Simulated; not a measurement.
# Cl-SiSi-Cl chair monolayer in a perpendicular field, part 2 of 2

What dipole does a perpendicular field induce in the Cl-SiSi-Cl chair monolayer, and does the gap follow? A positive field points along +c.

Plane-wave DFT, PBE-D3(BJ), built-in PAW (set soft_1); PAW set soft_1.

So far. Step 2 (Relaxation): The lattice constant a goes from 3.663 to 3.895 Å.

### Step 3. Single point, field 0

A sawtooth potential applies the field, turning back in the middle of the vacuum. With the dipole correction the typed value is the field outside the slab. The induced dipole is small, so the SCF threshold is tight.

The cell differs from the one that the last finished run ended in (c 41.000 → 22.881 Å).

File input.yaml:

```yaml
crystal:
  lattice:
    - [3.8954731166, 0.0, 0.0]
    - [-1.9477365583, 3.3735786787, 0.0]
    - [0.0, 0.0, 22.8808485752]
  atoms:
    - { symbol: Cl, position: [0.6666666667, 0.3333333333, 0.3933420551] }
    - { symbol: Si, position: [0.6666666667, 0.3333333333, 0.4840153697] }
    - { symbol: Si, position: [0.3333333333, 0.6666666667, 0.5159846303] }
    - { symbol: Cl, position: [0.3333333333, 0.6666666667, 0.6066579449] }
kpoints:
  mp_grid: { grid: [18, 18, 1] }
  band_path:
    path: [[0, 0, 0], [0.5, 0, 0], [0.33333333, 0.33333333, 0], [0, 0, 0]]
    npoints: 16
hamiltonian:
  xc: pbe
  dispersion: d3bj
  pseudopotentials: { kind: paw, paw: { folder: soft_1 } }
scf:
  occupations: { method: fermi_dirac, width: 0.02585 }
  convergence: { dr2_threshold: 1.0e-10 }
efield:
  axis: 3
  dipole_correction: true
  ramp_position: 0.97
  ramp_width: 0.06
  amplitude: 0
output:
  dos: { projected: true, e_range: [-6, 5] }
  write_potential: true
  write_density: true
  volumetric_format: npy
  elf: true
```

Launch:

```sh
dft run input.yaml --threads 2 --pin off --max-ram 3072MiB --backend cpu --events-out ev --progress --plain --runs-dir out
```

Numbers of over 12 decimals in the logs are rounded to 6 here.

The program printed:

```text
[...]
Crystal: 4 atoms, lattice volume = 300.693 Å³
Basis set: ecut = 420 eV, 5945 PW (Γ)
Bands: 15, of which v1, the nominal top of the filled ones, is band 11 counted from 1 (10 counted from 0)
Symmetry: 6 space group operations
k-points: 37 of 324 (time reversal used)
[...]
SCF iter   1: F=—  HF=-3434.297576 eV  |F-HF|=—  |Δ(HF+E_count)|=         —  Δρ=2.20e-2  dr2=1.30e0  ethr=3.10e-3  p=0.000 e·Å  D=1.39e-14 V/Å  ΔV_dip=-0.00 eV  dr2_dipole=6.88e-9  V_vac-E_F(+/−)=6.02/6.02 eV  ⟨swp⟩=11.7  Hψ=5301  notcnv=0
efield: sawtooth ramp at fractional position 0.9700 (set: `efield.ramp_position`, or a place that a band, a saddle search or an elastic batch's reference lends), width 0.0600; the density the first Hamiltonian is built on has a dipole p = 0.000 e·Å; the dipole correction subtracts the counter field D = 1.39e-14 V/Å, which shifts the + side's vacuum level by -0.00 eV against the − side's; the planar-averaged density in the ramp window peaks in size at 3.9e-7 e/Å³
[...]
SCF iter   2: F=—  HF=-3434.025467 eV  |F-HF|=—  |Δ(HF+E_count)|=   2.72e-1  Δρ=9.64e-3  dr2=1.93e-1  ethr=3.10e-3  p=-0.000 e·Å  D=-4.55e-5 V/Å  ΔV_dip=0.00 eV  dr2_dipole=7.22e-8  V_vac-E_F(+/−)=5.34/5.34 eV  ⟨swp⟩=3.2  Hψ=1382  notcnv=0
[...]
SCF iter  12: F=-3434.005910 eV  HF=-3434.005910 eV  |F-HF|=7.28e-12  |Δ(HF+E_count)|=  3.47e-10  Δρ=8.72e-8  dr2=3.01e-11  ethr=1.00e-12  p=-0.000 e·Å  D=-3.62e-7 V/Å  ΔV_dip=0.00 eV  dr2_dipole=1.83e-12  V_vac-E_F(+/−)=5.14/5.14 eV  ⟨swp⟩=4.5  Hψ=2167  notcnv=0
SCF 1 converged in 12 iterations: F = -3434.005910 eV  dr2 = 3.01e-11
[...]
NSCF: frozen V_eff on 49 k-points
efield: sawtooth ramp at fractional position 0.9700 (kept from the solve that this one continues, or follows in the run), width 0.0600; the density the first Hamiltonian is built on has a dipole p = -0.000 e·Å; the dipole correction subtracts the counter field D = -3.62e-7 V/Å, which shifts the + side's vacuum level by +0.00 eV against the − side's; the planar-averaged density in the ramp window peaks in size at 4.4e-7 e/Å³
WARN: The output density's exchange-correlation potential varies sharply where the density is thin. Do not read a vacuum level from v_tot or v_xc, or from such a field of the output density. On a cell that repeats whose density bears no net charge and no dipole along the vacuum's axis use v_es (v_loc + v_h of the components); under efield.dipole_correction with no amplitude use v_es + v_field, which holds any externa [...]
SCF converged after 12 iterations
Free energy (F): -3434.005910 eV
[...]
Internal energy: -3434.005910 eV  (E = F + TS)
E sigma→0 (E₀):  -3434.005910 eV
Fermi energy:    -2.157472 eV
Dipole field:    D = 0.000001 V/Å  (p = 0.000002 e·Å, saw-weighted, corrected)
Work function:   Φ+ = 5.1431 eV   Φ− = 5.1431 eV
Levels:          The Fermi level and band energies are counted from a zero that moves with the ramp; work functions are not
[...]
--- Band table (eV; the first three rows and the last of 37) ---
  k-point 0: bands = [... 7 lower, -5.2262, -5.2262, -2.8070, -2.8070, -1.5350, 0.4973, 0.7144, 0.7144]
  k-point 1: bands = [... 7 lower, -5.2612, -5.2333, -3.0547, -2.8572, -1.3754, 0.5583, 0.7641, 0.8386]
  k-point 2: bands = [... 7 lower, -5.3596, -5.2548, -3.5510, -2.9866, -1.1093, 0.4175, 1.1853, 1.2225]
  k-point 36: bands = [... 7 lower, -6.1603, -5.5614, -5.5614, -4.8178, 1.1592, 1.1592, 2.1148, 3.4228]
```

It took 18 s on 2 threads of Arm Neoverse V1, shared host; peak memory 0.52 GiB; 35 s of CPU time.

In the SCF lines HF is the Harris–Foulkes energy and dr2 the Hartree energy of the density residual, in eV; the loop may stop once dr2 is under the threshold and the program's other checks hold. Hψ counts applications of the Hamiltonian.

This step gave:

```
gap on the k-mesh                  : 1.272 eV
dipole along the normal            : 1.87e-6 e·Å
gap along the path                 : 1.272 eV
smallest direct gap along the path : 1.272 eV
ionisation energy, upper face      : 5.793 eV
electron affinity, upper face      : 4.521 eV
gap, the smaller of path and mesh  : 1.272 eV
```

Running mean over a fixed 2.7 Å (it still follows the layers) of the planar mean; the ramp of the sawtooth is left out. The electron's electrostatic potential energy less the Fermi level by z:

```
z (Å)  electron's electrostatic potential energy less the Fermi level (eV)
    4                                                                 5.14
    5                                                                 5.14
    6                                                                 5.13
    7                                                                 4.77
    8                                                                 2.17
    9                                                                0.447
   10                                                                -2.88
   11                                                                -4.93
   12                                                                -4.76
   13                                                                -2.48
   14                                                                0.683
   15                                                                 2.50
   16                                                                 4.90
   17                                                                 5.14
   18                                                                 5.14
   19                                                                 5.14
```

The density of states has structure finer than the step of the table below, so its rows give means over 0.25 eV, whole bins alone (the curve runs from -6 to 2.57 eV). Peaks (eV: height): -5.310: 6.35, -5.010: 8.93, -3.880: 12.9, -3.460: 23.4, -3.330: 11.6.

Density of states against energy, zero at the Fermi level of the run, which the smearing sets inside the gap; means over each step:

| energy (eV) | density of states (states/eV a cell) |
| --- | --- |
| -5.75 | 0 |
| -5.50 | 2.20 |
| -5.25 | 3.13 |
| -5.00 | 6.10 |
| -4.75 | 3.61 |
| -4.50 | 1.50 |
| -4.25 | 1.77 |
| -4.00 | 4.45 |
| -3.75 | 5.12 |
| -3.50 | 8.58 |
| -3.25 | 7.37 |
| -3.00 | 2.05 |
| -2.75 | 0.854 |
| -2.50 | 1.38 |
| -2.25 | 1.40 |
| -2.00 | 1.46 |
| -1.75 | 1.81 |
| -1.50 | 1.72 |
| -1.25 | 1.01 |
| -1.00 | 0.740 |
| -0.75 | 0.458 |
| -0.50 | 2.3e-4 |
| -0.25 | 0 |
| 0.00 | 0 |
| 0.25 | 0 |
| 0.50 | 2.9e-4 |
| 0.75 | 0.150 |
| 1.00 | 0.570 |
| 1.25 | 1.60 |
| 1.50 | 1.47 |
| 1.75 | 0.965 |
| 2.00 | 0.764 |
| 2.25 | 1.20 |

Projected DOS per atom over height of the atomic layer and energy from the Fermi level. Layers: Cl Si Si Cl from below.

Values in states/eV, 22 rows by 4 columns, each cell a mean:
```
0.20 0.56 0.56 0.20
0.06 0.28 0.28 0.06
0.09 0.47 0.47 0.09
0.08 0.51 0.51 0.08
0.02 0.07 0.07 0.02
0.00 0.00 0.00 0.00
0.00 0.00 0.00 0.00
0.00 0.00 0.00 0.00
0.06 0.16 0.16 0.06
0.14 0.29 0.29 0.14
0.37 0.50 0.50 0.37
0.38 0.36 0.36 0.38
0.42 0.26 0.26 0.42
0.36 0.14 0.14 0.36
1.65 0.18 0.18 1.65
3.40 0.41 0.41 3.40
2.00 0.53 0.53 2.00
0.48 0.44 0.44 0.48
0.75 0.51 0.51 0.75
1.65 0.95 0.95 1.65
0.74 0.63 0.63 0.74
0.00 0.00 0.00 0.00
```
Columns: height of the atomic layer (Å) from 9 to 13.9 (not evenly spaced); rows upwards: energy from the Fermi level (eV) from -5.96 to 2.5.

Electronic bands along the path, in eV, zero at the Fermi level of the run, which the smearing sets inside the gap:

```csv
point,band 8,band 9,band 10,band 11,band 12,band 13,band 14,band 15
Γ,-3.07,-3.07,-0.65,-0.65,0.62,2.65,2.87,2.87
halfway,-3.57,-3.20,-2.59,-1.24,1.35,2.26,4.49,4.77
M,-3.88,-3.49,-3.33,-1.59,0.99,2.84,3.21,5.82
halfway,-3.92,-3.43,-3.42,-2.23,2.57,3.07,3.32,4.92
K,-4.00,-3.40,-3.40,-2.66,3.32,3.32,4.27,5.58
halfway,-3.50,-3.43,-2.69,-1.73,1.95,3.15,3.52,4.51
Γ,-3.07,-3.07,-0.65,-0.65,0.62,2.65,2.87,2.87
```

ELF in the ca plane at fractional y = 0.333, with atoms of Cl and Si within 0.2 Å of it. It is the smooth field of the valence electrons, not physical close to the nuclei.

Values, 6 rows by 16 columns, each cell a mean:
```
0.00 0.00 0.00 0.00 0.01 0.21 0.79 0.78 0.45 0.80 0.39 0.17 0.27 0.05 0.00 0.00
0.00 0.00 0.00 0.00 0.01 0.30 0.78 0.61 0.58 0.45 0.28 0.01 0.01 0.00 0.00 0.00
0.00 0.00 0.00 0.00 0.01 0.28 0.81 0.72 0.56 0.54 0.32 0.03 0.04 0.01 0.00 0.00
0.00 0.00 0.00 0.00 0.00 0.16 0.70 0.69 0.37 0.83 0.40 0.29 0.44 0.10 0.00 0.00
0.00 0.00 0.00 0.00 0.00 0.01 0.11 0.12 0.15 0.64 0.34 0.57 0.75 0.23 0.01 0.00
0.00 0.00 0.00 0.00 0.00 0.04 0.27 0.27 0.19 0.71 0.36 0.52 0.71 0.20 0.01 0.00
```
Columns run along c (16.0 Å, from fractional 0.09 to 0.79 of the cell), rows up along a (3.9 Å). Atoms in or near the plane, at fractional coordinates: Cl at (0.39, 0.67), Si at (0.48, 0.67).

Electrostatic potential energy in the ca plane at fractional y = 0.333, with atoms of Cl and Si within 0.2 Å of it. With pseudopotentials it is smooth inside the atoms' cores, unlike the true potential.

Ten even steps from '0' (-37 eV) to '9' (3 eV), each cell a mean:
```
99999999999999999987888876788999999999999999
99999999999999999731157510268999999999999999
99999999999999998400016113037899999999999999
99999999999999998300016114027899999999999999
99999999999999999620157400158999999999999999
99999999999999999987788765688999999999999999
99999999999999999999999888888899999999999999
99999999999999999999999998878899999999999999
99999999999999999999999998878899999999999999
99999999999999999999999988888899999999999999
```
Columns run along c (16.0 Å, from fractional 0.09 to 0.79 of the cell; values clipped at the 3rd and 97th percentile), rows up along a (3.9 Å). Atoms in or near the plane, at fractional coordinates: Cl at (0.39, 0.67), Si at (0.48, 0.67).

Valence density in the ca plane at fractional y = 0.333, with atoms of Cl and Si within 0.2 Å of it. It is the smooth field of the valence electrons, not physical close to the nuclei.

Ten steps, logarithmic in the rise over the least value, from '0' (0.0 e/Å³) to '9' (1.6 e/Å³), each cell a mean:
```
00000000000000013567765566765333333210000000
00000000000000024799987666765322221100000000
00000000000000135899998755665321111000000000
00000000000000136899998755665321111000000000
00000000000000025799987666765322221100000000
00000000000000013578765566765333333210000000
00000000000000001345443456665444554310000000
00000000000000000122222345555445665421000000
00000000000000000122222345555445665421000000
00000000000000001344433456665444554310000000
```
Columns run along c (16.0 Å, from fractional 0.09 to 0.79 of the cell), rows up along a (3.9 Å). Atoms in or near the plane, at fractional coordinates: Cl at (0.39, 0.67), Si at (0.48, 0.67).

The gap is 1.27 eV, with the valence edge 5.79 eV and the conduction edge 4.52 eV under the upper vacuum level.

### Step 4. Atoms held, field 0.1 V/Å

input.yaml, as its differences from that of step 3:

```diff
@@ -25,7 +25,6 @@
   dipole_correction: true
-  ramp_position: 0.97
-  ramp_width: 0.06
-  amplitude: 0
+  ramp_position: 0.9441
+  ramp_width: 0.1119
+  amplitude: 0.1
 output:
-  dos: { projected: true, e_range: [-6, 5] }
   write_potential: true
@@ -33,2 +32 @@
   volumetric_format: npy
-  elf: true
```

The program printed:

```text
[...]
Crystal: 4 atoms, lattice volume = 300.693 Å³
Basis set: ecut = 420 eV, 5945 PW (Γ)
Bands: 15, of which v1, the nominal top of the filled ones, is band 11 counted from 1 (10 counted from 0)
Symmetry: 6 space group operations
k-points: 37 of 324 (time reversal used)
[...]
--- Band table (eV; the first three rows and the last of 37) ---
  k-point 0: bands = [... 7 lower, -5.2229, -5.2229, -2.8072, -2.8072, -1.5354, 0.4949, 0.7141, 0.7141]
  k-point 1: bands = [... 7 lower, -5.2587, -5.2303, -3.0550, -2.8574, -1.3759, 0.5566, 0.7630, 0.8383]
  k-point 2: bands = [... 7 lower, -5.3583, -5.2522, -3.5511, -2.9868, -1.1099, 0.4166, 1.1850, 1.2203]
  k-point 36: bands = [... 7 lower, -6.1609, -5.5852, -5.5375, -4.8175, 1.1508, 1.1665, 2.1142, 3.4224]
[key lines of the parts left out:]
SCF converged after 13 iterations
Free energy (F): -3434.007956 eV
Fermi energy:    -2.157801 eV
Dipole field:    D = 0.024624 V/Å  (p = 0.040919 e·Å, saw-weighted, corrected)
```

Run time: 20 s. Hardware: 2 threads; peak memory 0.5 GiB; 39 s of CPU time.

The dipole is 0.0409 e·Å, and the gap 1.272 eV.

### Step 5. Atoms held, field -0.1 V/Å

input.yaml, as its differences from that of step 4:

```diff
@@ -27,3 +27,3 @@
   ramp_width: 0.1119
-  amplitude: 0.1
+  amplitude: -0.1
 output:
```

The program printed:

```text
[...]
Crystal: 4 atoms, lattice volume = 300.693 Å³
Basis set: ecut = 420 eV, 5945 PW (Γ)
Bands: 15, of which v1, the nominal top of the filled ones, is band 11 counted from 1 (10 counted from 0)
Symmetry: 6 space group operations
k-points: 37 of 324 (time reversal used)
[...]
--- Band table (eV; the first three rows and the last of 37) ---
  k-point 0: bands = [... 7 lower, -5.2227, -5.2227, -2.8070, -2.8070, -1.5353, 0.4950, 0.7143, 0.7143]
  k-point 1: bands = [... 7 lower, -5.2585, -5.2301, -3.0548, -2.8573, -1.3757, 0.5568, 0.7632, 0.8385]
  k-point 2: bands = [... 7 lower, -5.3581, -5.2521, -3.5509, -2.9866, -1.1097, 0.4168, 1.1851, 1.2204]
  k-point 36: bands = [... 7 lower, -6.1607, -5.5851, -5.5373, -4.8173, 1.1510, 1.1667, 2.1144, 3.4226]
[key lines of the parts left out:]
SCF converged after 13 iterations
Free energy (F): -3434.007956 eV
Fermi energy:    -2.157628 eV
Dipole field:    D = -0.024625 V/Å  (p = -0.040921 e·Å, saw-weighted, corrected)
```

It took 20 s on 2 threads; peak memory 0.5 GiB; 39 s of CPU time.

The dipole is -0.0409 e·Å, and the gap 1.272 eV.

### Step 6. Response, atoms held

This step: plane-wave DFT, PBE-D3(BJ), built-in PAW (set soft_1); response to a field along the normal, atoms held; PAW set soft_1.

The dipoles give the slope, and the difference of two potentials shows where the field is screened.

This step gave:

```yaml
equivalent_conductor_thickness_p_eps_0ae: 5.634 Å
distance_between_the_outer_atoms: 4.881 Å
```

Dipole of the cell against applied field:

| applied field (V/Å) | dipole of the cell (e·Å) |
| --- | --- |
| -0.1000 | -0.0409 |
| 0.0000 | 1.9e-6 |
| 0.1000 | 0.0409 |

Local field over the applied field, running mean. From the potentials at -0.1 and 0.1 V/Å; running mean over 2.5 Å. The local field over applied field by z:

| z (Å) | local field over applied field |
| --- | --- |
| 4.5 | 1.000 |
| 5.0 | 0.999 |
| 5.5 | 0.997 |
| 6.0 | 0.990 |
| 6.5 | 0.966 |
| 7.0 | 0.900 |
| 7.5 | 0.769 |
| 8.0 | 0.605 |
| 8.5 | 0.444 |
| 9.0 | 0.314 |
| 9.5 | 0.236 |
| 10.0 | 0.185 |
| 10.5 | 0.143 |
| 11.0 | 0.140 |
| 11.5 | 0.151 |
| 12.0 | 0.137 |
| 12.5 | 0.151 |
| 13.0 | 0.197 |
| 13.5 | 0.250 |
| 14.0 | 0.340 |
| 14.5 | 0.481 |
| 15.0 | 0.644 |
| 15.5 | 0.805 |
| 16.0 | 0.921 |
| 16.5 | 0.975 |
| 17.0 | 0.993 |
| 17.5 | 0.998 |
| 18.0 | 1.000 |
| 18.5 | 1.000 |

Electrons, planar mean, per unit field. The induced electron density by z:

```
z (Å)  induced electron density (e/Å³ per V/Å)
  4.5                                   4.9e-7
  5.0                                   2.0e-6
  5.5                                   8.5e-6
  6.0                                   3.4e-5
  6.5                                   1.3e-4
  7.0                                   4.6e-4
  7.5                                  0.00145
  8.0                                  0.00338
  8.5                                  0.00343
  9.0                                   3.5e-4
  9.5                                  -1.4e-4
 10.0                                 -0.00134
 10.5                                   6.4e-4
 11.0                                  0.00320
 11.5                                  -6.2e-4
 12.0                                 -0.00309
 12.5                                   1.7e-4
 13.0                                  0.00121
 13.5                                   5.8e-6
 14.0                                 -0.00101
 14.5                                 -0.00385
 15.0                                 -0.00289
 15.5                                 -0.00112
 16.0                                  -3.4e-4
 16.5                                  -9.6e-5
 17.0                                  -2.4e-5
 17.5                                  -6.1e-6
 18.0                                  -1.4e-6
 18.5                                  -3.5e-7
```

The smaller of the gaps on the path and on the k-mesh, counted as 0 under 0.03 eV. The gap stays at 1.27 eV for applied field from -0.1 to 0.1 V/Å.

By hand: between -0.1 and 0.1 V/Å the dipole changes by 0.08184 e·Å, a slope of 0.4092 e·Å²/V. A perfect conductor of thickness t has p = ε₀AEt, so t = 180.95 × 0.4092 / 13.142 = 5.63 Å (e/ε₀ = 180.95 V·Å, A in Å²).

The induced dipole is that of a conductor 5.63 Å thick.

### Step 7. Results

| Quantity | Value |
| --- | --- |
| gap without field | 1.27 eV |
| ionisation energy, upper face | 5.79 eV |
| electron affinity, upper face | 4.52 eV |
| equivalent conductor thickness, atoms held | 5.63 Å |

**Reading.** The induced dipole equals that of a perfect conductor 5.63 Å thick, while the outer atoms lie 4.88 Å apart; an out-of-plane ε follows only once a thickness t is chosen, by 1 − 1/ε = 5.63 Å / t. The gap stays within 0.01 eV of 1.27 eV over the fields run, up to 0.1 V/Å in size. Semilocal functionals give gaps that are too small, and excitons are not included.

[Logs are printed without paths, hosts, clocks, repeated set-up lines and the standing remarks that a program may print on its own settings, such as how far it seeks lower states.]

[Hosts, paths, dates, database ids (printed as entryN), source tags and the programs' standing remarks are cut or masked in the printed files.]

[Maps of the electrostatic potential energy from the program leave out the sawtooth potential of an applied field or a dipole correction, so their vacuum need not be flat; planar profiles and work functions include it.]
